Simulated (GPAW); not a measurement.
Records of electronic-structure calculations.

```json
{"subject": "In2SSe monolayer: simulated STM images", "lattice_ang": [[3.9932, -0.0, 0.0], [-1.9966, 3.4582, 0.0], [0.0, 0.0, 19.2686]], "atoms": [["Se", 0.3333, 0.6667, 0.3633], ["In", 1.0, 0.0, 0.4318], ["In", 1.0, 1.0, 0.5779], ["S", 0.3333, 0.6667, 0.6367]], "method": "GPAW, PAW setups; slab in vacuum (and 1 further level or step)", "program": "GPAW 26.7.0", "settings_of_one_run": "mode pw, cutoff 400 eV, PBE, k mesh (9, 9), fermi-dirac smearing, smearing width 0.05 eV, nbands 160, dipole on, probe 4.8 Å, height 4 Å, vac 7 Å, STM (-1.5, 2) V", "cost": "3 runs, 14 min in all on 1 thread of Intel Xeon Platinum 8259CL at 2.50GHz (Skylake/Cascade Lake), shared host (the runs of this entry)", "notes": "The levels nearest the Fermi level on the mesh lie 1.54 eV apart, so the slab is gapped there: the smearing puts the Fermi level inside the gap, and from either face the ionisation energy is the work function plus 0.84 eV. Both are Kohn-Sham levels on the mesh, and semilocal gaps are too small, so the affinity tends to come out too large and the ionisation energy too small. The images are of Tersoff-Hamann type: an s-wave tip, no tip-sample forces, heights closer than in a microscope. The relaxation of atoms and cell ran in a fully periodic cell without the dipole layer, so the atoms of this polar layer felt a small spurious field. The layer’s cell and atoms come from the relaxation; spin-orbit coupling and temperature are left out.", "results": {"work_function_upper_and_lower_face_fermi_level_placed_in_the_gap_by_the_smearing": "5.416 and 5.199 eV", "ionisation_energy_from_the_upper_face_highest_filled_level_on_the_mesh": "6.25 eV", "electron_affinity_from_the_upper_face_lowest_empty_kohn_sham_level_on_the_mesh": "4.72 eV", "dipole_along_the_normal": "-0.0165 e Å", "corrugation_at_minus_1p5_v": "0.302 Å", "corrugation_at_2_v": "0.195 Å"}}
```

[Logs are printed without paths, hosts, clocks, repeated set-up lines and the standing remarks that a program may print on its own settings, such as how far it seeks lower states.]

[Hosts, paths, dates, database ids (printed as entryN), source tags and the programs' standing remarks are cut or masked in the printed files.]
